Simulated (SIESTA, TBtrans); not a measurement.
## Transport through 17 atomic layers of Ge(001), Ge-terminated, between Au(100) leads (relaxed at zero bias, lead layers held)

Aim: how much does the transmission of 17 atomic layers of Ge(001), Ge-terminated, between Au(100) leads (relaxed at zero bias, lead layers held) hang on the level of theory, and what does each level cost? The current runs along the third cell vector; the first and last atoms are layers of the leads.

Method: PBE, numerical atomic orbitals (DZP), PseudoDojo norm-conserving files converted to PSML; other levels are named step by step, in the first sound run; inputs show where later runs differ, in SIESTA 5.4.2 and TBtrans 5.4.2.

### Step 1. Starting point

The cell holds 43 atoms: 26 Au and 17 Ge. Cell: a = 4.170 Å, b = 4.170 Å, c = 50.805 Å, α = 90.0°, β = 90.0°, γ = 90.0°. Regions: left electrode layer, 8 atoms (8 Au); scattering region, 27 atoms (10 Au and 17 Ge); right electrode layer, 8 atoms (8 Au). The structure's axis is c.

### Step 2. Relaxing the channel

The cell was put together by a script, and a conductance hangs on how the channel binds, so the channel relaxes first, in a cell of fixed length. The input lists the atoms that are held; the electrode layers are among them, since they must match the electrode run.

File RELAX.fdf:

```
SystemLabel RELAX
NumberOfAtoms 43
NumberOfSpecies 2
%block ChemicalSpeciesLabel
  1 79 Au
  2 32 Ge
%endblock ChemicalSpeciesLabel
LatticeConstant 1.0 Ang
%block LatticeVectors
  4.170000 0.000000 0.000000
  0.000000 4.170000 0.000000
  0.000000 0.000000 50.804576
%endblock LatticeVectors
AtomicCoordinatesFormat Ang
%block AtomicCoordinatesAndAtomicSpecies
  0.000000 0.000000 1.042500 1
  2.085000 2.085000 1.042500 1
  2.085000 0.000000 3.127500 1
  0.000000 2.085000 3.127500 1
  0.000000 0.000000 5.212500 1
  2.085000 2.085000 5.212500 1
  2.085000 0.000000 7.297500 1
  0.000000 2.085000 7.297500 1
  0.000000 0.000000 9.382500 1
  2.085000 2.085000 9.382500 1
  2.085000 0.000000 11.467500 1
  0.000000 2.085000 11.467500 1
  0.000000 0.000000 13.086875 2
  2.085000 0.000000 14.495989 2
  2.085000 2.085000 15.905103 2
  0.000000 2.085000 17.314217 2
  0.000000 0.000000 18.723331 2
  2.085000 0.000000 20.132446 2
  2.085000 2.085000 21.541560 2
  0.000000 2.085000 22.950674 2
  0.000000 0.000000 24.359788 2
  2.085000 0.000000 25.768902 2
  2.085000 2.085000 27.178016 2
  0.000000 2.085000 28.587130 2
  0.000000 0.000000 29.996244 2
  2.085000 0.000000 31.405359 2
  2.085000 2.085000 32.814473 2
  0.000000 2.085000 34.223587 2
  0.000000 0.000000 35.632701 2
  2.085000 0.000000 37.252076 1
  0.000000 2.085000 37.252076 1
  0.000000 0.000000 39.337076 1
  2.085000 2.085000 39.337076 1
  2.085000 0.000000 41.422076 1
  0.000000 2.085000 41.422076 1
  0.000000 0.000000 43.507076 1
  2.085000 2.085000 43.507076 1
  2.085000 0.000000 45.592076 1
  0.000000 2.085000 45.592076 1
  0.000000 0.000000 47.677076 1
  2.085000 2.085000 47.677076 1
  2.085000 0.000000 49.762076 1
  0.000000 2.085000 49.762076 1
%endblock AtomicCoordinatesAndAtomicSpecies
XC.Functional GGA
XC.Authors PBE
PAO.BasisSize DZP
PAO.EnergyShift 0.01 Ry
PAO.SplitNorm 0.15
Mesh.Cutoff 200 Ry
ElectronicTemperature 1200 K
Spin non-polarized
MaxSCFIterations 100
SCF.MustConverge false
SCF.DM.Tolerance 0.001
SCF.H.Tolerance 0.01 eV
SCF.Mixer.Method Pulay
SCF.Mixer.Weight 0.1
SCF.Mixer.History 8
WriteMullikenPop 1
%block kgrid.MonkhorstPack
  3 0 0 0.0
  0 3 0 0.0
  0 0 1 0.0
%endblock kgrid.MonkhorstPack
MD.TypeOfRun Broyden
MD.Steps 14
MD.MaxForceTol 0.1 eV/Ang
MD.MaxDispl 0.15 Ang
Geometry.Must.Converge false
WriteForces true
WriteMDXmol true
%block Geometry.Constraints
  atom [1 -- 8]
  atom [36 -- 43]
%endblock Geometry.Constraints
```

Command:

```sh
$ OMP_NUM_THREADS=1 mpirun -n 4 siesta RELAX.fdf > relax.out
```

The log of the run:

```text
[set-up: chosen lines alone; mixer, timer, moment and ruler lines and repeats of a warning are left out throughout]
                           *  WELCOME TO SIESTA  *
reinit: Reading from file RELAX.fdf
reinit: System Label: RELAX
Semicore shell(s) with  8 electrons included in the valence for Au
Semicore shell(s) with 10 electrons included in the valence for Ge
%block PAO.Basis                 # Define Basis set
# WARNING: This information might be incomplete!
Au                    5                    # Species label, number of l-shells
 n=5   0   1                         # n, l, Nzeta
   2.437
   1.000
 n=6   0   2                         # n, l, Nzeta
   6.130      4.444
   1.000      1.000
 n=5   1   1                         # n, l, Nzeta
   2.867
   1.000
 n=6   1   1                         # n, l, Nzeta
   6.130
   1.000
 n=5   2   2                         # n, l, Nzeta
   4.668      3.122
   1.000      1.000
Ge                    4                    # Species label, number of l-shells
 n=4   0   2                         # n, l, Nzeta
   5.264      3.748
   1.000      1.000
 n=4   1   2                         # n, l, Nzeta
   6.996      5.083
   1.000      1.000
 n=3   2   1                         # n, l, Nzeta
   2.782
   1.000
 n=4   2   1                         # n, l, Nzeta
   6.996
   1.000
%endblock PAO.Basis
siesta: System type = bulk
initatomlists: Number of atoms, orbitals, and projectors:     43   800   956
redata: Spin configuration                          = none
redata: Mesh Cutoff                                 =   200.0000 Ry
redata: Max. number of SCF Iter                     =      100
Total number of electrons:   732.000000
siesta: k-grid: Number of k-points = 5
  [ 1 -- 8 ]
  [ 36 -- 43 ]
                        Begin Broyden opt. move =      0
Attempting to read DM from file... Failed...
InitMesh: MESH = 36 x 36 x 450 = 583200
InitMesh: Mesh cutoff (required, used) =   200.000   205.985 Ry
[...]
iscf     Eharris(eV)        E_KS(eV)     FreeEng(eV)     dDmax    Ef(eV) dHmax(eV)
   scf:    1  -114766.125284  -135663.973169  -135665.527397  1.656219 -0.454961726.458566
   scf:    2  6134959.365483  1858990.468224  1858989.531868 54.546065-14.157340**********
   scf:    3   -90842.997969  -128807.035317  -128808.142390 55.235889 -0.926346511.054517
   scf:    4  -135528.390780  -140908.677894  -140909.280450 13.192157 -1.855670552.146281
   scf:    5  -147680.997581  -145311.431009  -145312.114695  0.998903 -2.132819191.658471
   scf:    6  -145263.508645  -145582.929771  -145583.552405  0.461705 -2.055386174.515559
   scf:    7  -146093.054810  -146036.454452  -146037.123800  0.433244 -2.039222 54.773085
   scf:    8  -146055.320284  -146083.295304  -146083.901463  0.297289 -2.061317 30.691517
   scf:    9  -146061.581762  -146088.870188  -146089.460210  0.222602 -2.076920 40.485439
   scf:   10  -146054.706645  -146078.675246  -146079.288880  0.219772 -2.100938 41.220890
   scf:   11  -145933.565228  -146017.625115  -146018.218489  0.245682 -2.272859 77.546490
   scf:   12  -146137.355994  -146108.479702  -146109.048591  0.205069 -2.270080 15.522562
[... 104 or more further cycles, with the geometry moves between them ...]
   scf:    1  -146104.803210  -146111.420128  -146111.935177  0.054064 -2.548775 14.211492
   scf:    2   851327.605440   186045.965231   186045.256443 24.100444  1.026156**********
   scf:    3  -147486.313079  -146079.223316  -146079.714835 24.032402 -2.668775 48.500625
   scf:    4  -146118.453337  -146114.254167  -146114.765637  0.117601 -2.560414  4.186481
   scf:    5  -146113.715638  -146114.264481  -146114.775529  0.033283 -2.558991  5.190901
   scf:    6  -146114.645605  -146114.539167  -146115.052582  0.012994 -2.557248  3.476739
   scf:    7  -146114.644720  -146114.596949  -146115.110146  0.004817 -2.555836  2.776262
   scf:    8  -146114.692572  -146114.648402  -146115.161435  0.002537 -2.554561  2.090660
   scf:    9  -146114.738301  -146114.709384  -146115.222245  0.005054 -2.551695  0.644567
   scf:   10  -146114.712178  -146114.715395  -146115.228199  0.002390 -2.550107  0.147673
   scf:   11  -146114.715563  -146114.715663  -146115.228518  0.000871 -2.550329  0.016084
   scf:   12  -146114.715617  -146114.715642  -146115.228525  0.000160 -2.550283  0.004532
SCF Convergence by DM+H criterion
max |DM_out - DM_in|         :     0.0001596835
max |H_out - H_in|      (eV) :     0.0045320787
SCF cycle converged after 12 iterations
[...]
siesta: E_KS(eV) =          -146114.7156
[...]
Max    0.094570    constrained
[...]
outcoor: Relaxed atomic coordinates (Ang):
[...]
siesta: Final energy (eV):
siesta:  Band Struct. =  -21940.936744
siesta:       Kinetic =   61118.047268
siesta:       Hartree =  279482.832065
siesta:         Edftu =       0.000000
siesta:       Eso     =       0.000000
siesta:    Ext. field =       0.000000
siesta:         Exch. =  -26914.433230
siesta:         Corr. =   -1603.725667
siesta:     Bulk bias =       0.000000
siesta:   Exch.-corr. =  -28518.158897
siesta:  Ion-electron = -622068.734886
siesta:       Ion-ion =  163871.298808
siesta:       Ekinion =       0.000000
siesta: D3 dispersion =       0.000000
siesta:         Total = -146114.715642
siesta:         Fermi =      -2.550283
[...]
WARNING: BASIS_ENTHALPY and BASIS_HARRIS_ENTHALPY files are deprecated. They will be removed in future releases.
[...]
Job completed
Job completed
```

Wall time 5.3 min (4 MPI ranks of Intel Xeon Gold 6455B (Sapphire Rapids), shared host); peak memory 1.1 GiB.

Step by step:

```tsv
step	energy less that of the first step (eV)
1	0.0000
2	-0.0515
3	-0.2604
4	-0.2494
5	-0.2966
6	-0.3007
7	-0.3039
8	-0.3110
```

The atoms that moved most (Å):

```tsv
atom	dx	dy	dz	length
Au11	0.000	0.000	-0.224	0.224
Au31	0.000	0.000	0.220	0.220
Au33	0.000	0.000	0.095	0.095
Au12	0.000	0.000	0.085	0.085
Au30	0.000	0.000	-0.081	0.081
Au10	0.000	0.000	-0.076	0.076
Au32	0.000	0.000	0.051	0.051
Au9	0.000	0.000	-0.047	0.047
```

This step gave:

* free energy: -146115.2285 eV
* Fermi energy: -2.550 eV
* orbitals: 800
* largest force component on a free atom: 0.09457 eV/Å
* geometry steps: 9

The path lists 8 of the run's 9 geometries; the energy of the last one is missing from the table. From the first geometry to the last the energy changes by -0.317 eV.

### Step 3. The electrode

This step: PBE, numerical atomic orbitals (DZP), PseudoDojo norm-conserving files converted to PSML; periodic bulk run (SIESTA 5.4.2).

System of this step: principal layer of the lead. The cell holds 8 atoms: 8 Au. Its edges and angles: a = 4.170 Å, b = 4.170 Å, c = 8.340 Å, α = 90.0°, β = 90.0°, γ = 90.0°. The structure's axis is c.

The half-infinite leads enter through self-energies, which come from the Hamiltonian of one bulk principal layer. This run also gives the lead's Fermi level, to which the junction is matched.

File ELEC.fdf:

```
SystemLabel ELEC
NumberOfAtoms 8
NumberOfSpecies 2
%block ChemicalSpeciesLabel
  1 79 Au
  2 32 Ge
%endblock ChemicalSpeciesLabel
LatticeConstant 1.0 Ang
%block LatticeVectors
  4.170000 0.000000 0.000000
  0.000000 4.170000 0.000000
  0.000000 0.000000 8.340000
%endblock LatticeVectors
AtomicCoordinatesFormat Ang
%block AtomicCoordinatesAndAtomicSpecies
  0.000000 0.000000 1.042500 1
  2.085000 2.085000 1.042500 1
  2.085000 0.000000 3.127500 1
  0.000000 2.085000 3.127500 1
  0.000000 0.000000 5.212500 1
  2.085000 2.085000 5.212500 1
  2.085000 0.000000 7.297500 1
  0.000000 2.085000 7.297500 1
%endblock AtomicCoordinatesAndAtomicSpecies
XC.Functional GGA
XC.Authors PBE
PAO.BasisSize DZP
PAO.EnergyShift 0.01 Ry
PAO.SplitNorm 0.15
Mesh.Cutoff 300 Ry
ElectronicTemperature 300 K
Spin non-polarized
MaxSCFIterations 200
SCF.MustConverge true
SCF.DM.Tolerance 0.0001
SCF.H.Tolerance 0.001 eV
SCF.Mixer.Method Pulay
SCF.Mixer.Weight 0.05
SCF.Mixer.History 10
WriteMullikenPop 1
%block kgrid.MonkhorstPack
  6 0 0 0.0
  0 6 0 0.0
  0 0 12 0.0
%endblock kgrid.MonkhorstPack
Diag.ParallelOverK true
TS.HS.Save true
TS.DE.Save true
```

Command:

```sh
$ OMP_NUM_THREADS=1 mpirun -n 4 siesta ELEC.fdf > periodic.lead.out
```

The log of the run:

```text
[set-up: chosen lines alone; mixer, timer, moment and ruler lines and repeats of a warning are left out throughout]
                           *  WELCOME TO SIESTA  *
reinit: Reading from file ELEC.fdf
reinit: System Label: ELEC
Semicore shell(s) with  8 electrons included in the valence for Au
Semicore shell(s) with 10 electrons included in the valence for Ge
%block PAO.Basis                 # Define Basis set
# WARNING: This information might be incomplete!
Au                    5                    # Species label, number of l-shells
 n=5   0   1                         # n, l, Nzeta
   2.437
   1.000
 n=6   0   2                         # n, l, Nzeta
   6.130      4.444
   1.000      1.000
 n=5   1   1                         # n, l, Nzeta
   2.867
   1.000
 n=6   1   1                         # n, l, Nzeta
   6.130
   1.000
 n=5   2   2                         # n, l, Nzeta
   4.668      3.122
   1.000      1.000
Ge                    4                    # Species label, number of l-shells
 n=4   0   2                         # n, l, Nzeta
   5.264      3.748
   1.000      1.000
 n=4   1   2                         # n, l, Nzeta
   6.996      5.083
   1.000      1.000
 n=3   2   1                         # n, l, Nzeta
   2.782
   1.000
 n=4   2   1                         # n, l, Nzeta
   6.996
   1.000
%endblock PAO.Basis
siesta: System type = bulk
initatomlists: Number of atoms, orbitals, and projectors:      8   152   200
redata: Spin configuration                          = none
redata: Mesh Cutoff                                 =   300.0000 Ry
redata: Max. number of SCF Iter                     =      200
Total number of electrons:   152.000000
siesta: k-grid: Number of k-points = 240
Attempting to read DM from file... Failed...
InitMesh: MESH = 48 x 48 x 90 = 207360
InitMesh: Mesh cutoff (required, used) =   300.000   321.851 Ry
[...]
iscf     Eharris(eV)        E_KS(eV)     FreeEng(eV)     dDmax    Ef(eV) dHmax(eV)
   scf:    1   -32185.910798   -32225.055074   -32225.065596  1.796731  0.693016 11.990292
   scf:    2   -32236.641173   -32230.953244   -32230.963551  0.103014  0.419524 10.613905
   scf:    3   -32260.927681   -32251.847213   -32251.854933  0.662901 -1.443272  0.136670
   scf:    4   -32251.781225   -32251.820534   -32251.828362  0.018868 -1.514937  0.263518
   scf:    5   -32251.868657   -32251.850413   -32251.858054  0.016492 -1.559256  0.049754
   scf:    6   -32251.846699   -32251.849534   -32251.857133  0.007368 -1.545263  0.079564
   scf:    7   -32251.851423   -32251.850924   -32251.858540  0.005021 -1.556453  0.006072
   scf:    8   -32251.850931   -32251.850928   -32251.858543  0.000086 -1.556121  0.004432
mix: Pulay -- inversion failed, > SVD [rank/size] 4 / 7
   scf:    9   -32251.850932   -32251.850932   -32251.858547  0.000373 -1.555687  0.001506
   scf:   10   -32251.850932   -32251.850932   -32251.858547  0.000004 -1.555670  0.001474
   scf:   11   -32251.850932   -32251.850932   -32251.858547  0.000007 -1.555661  0.001389
   scf:   12   -32251.850932   -32251.850932   -32251.858548  0.000107 -1.555519  0.000114
   scf:   13   -32251.850932   -32251.850932   -32251.858548  0.000002 -1.555520  0.000105
SCF Convergence by DM+H criterion
max |DM_out - DM_in|         :     0.0000018058
max |H_out - H_in|      (eV) :     0.0001048860
SCF cycle converged after 13 iterations
[...]
siesta: E_KS(eV) =           -32251.8509
[...]
Max    0.027535    constrained
[...]
siesta: Final energy (eV):
siesta:  Band Struct. =   -5007.515586
siesta:       Kinetic =    9241.666239
siesta:       Hartree =    5919.502128
siesta:         Edftu =       0.000000
siesta:       Eso     =       0.000000
siesta:    Ext. field =       0.000000
siesta:         Exch. =   -5336.337116
siesta:         Corr. =    -329.981047
siesta:     Bulk bias =       0.000000
siesta:   Exch.-corr. =   -5666.318163
siesta:  Ion-electron =  -22022.387323
siesta:       Ion-ion =  -19724.313814
siesta:       Ekinion =       0.000000
siesta: D3 dispersion =       0.000000
siesta:         Total =  -32251.850932
siesta:         Fermi =      -1.555520
[...]
WARNING: BASIS_ENTHALPY and BASIS_HARRIS_ENTHALPY files are deprecated. They will be removed in future releases.
[...]
Mulliken Atomic Populations:
Atom #   charge [q] valence [e]  Species
     1     0.000000   19.000000  Au
     2    -0.000000   19.000000  Au
     3     0.000000   19.000000  Au
     4    -0.000000   19.000000  Au
     5     0.000000   19.000000  Au
     6    -0.000000   19.000000  Au
     7     0.000000   19.000000  Au
     8    -0.000000   19.000000  Au
--------------------
 Total    -0.000000
[...]
Job completed
Job completed
```

The job ended after 14 s (4 MPI ranks; peak memory 0.77 GiB).

Numbers from this step:

```
free energy                                    : -32251.8585 eV
Fermi energy                                   : -1.556 eV
orbitals                                       : 152
largest coupling past the next principal layer : 0 eV
```

SIESTA lists orbital radii in bohr. The longest on the lead's atoms, 6.13 bohr, is 3.24 Å, so two such orbitals overlap up to 6.49 Å; the nearest atoms of layers two apart are 10.63 Å apart. The projectors of the pseudopotentials let the Hamiltonian reach a little farther than the overlap.

A principal layer may touch only the next one. The stored Hamiltonian has no element past the next layer.

[end of part 1 of 3]

[Logs are printed without paths, hosts, clocks, repeated set-up lines and the standing remarks that a program may print on its own settings, such as how far it seeks lower states.]

[Hosts, paths, dates, database ids (printed as entryN), source tags and the programs' standing remarks are cut or masked in the printed files.]

[The hand estimate by Mott's formula is printed only where it lies within 25 % of the full integral.]
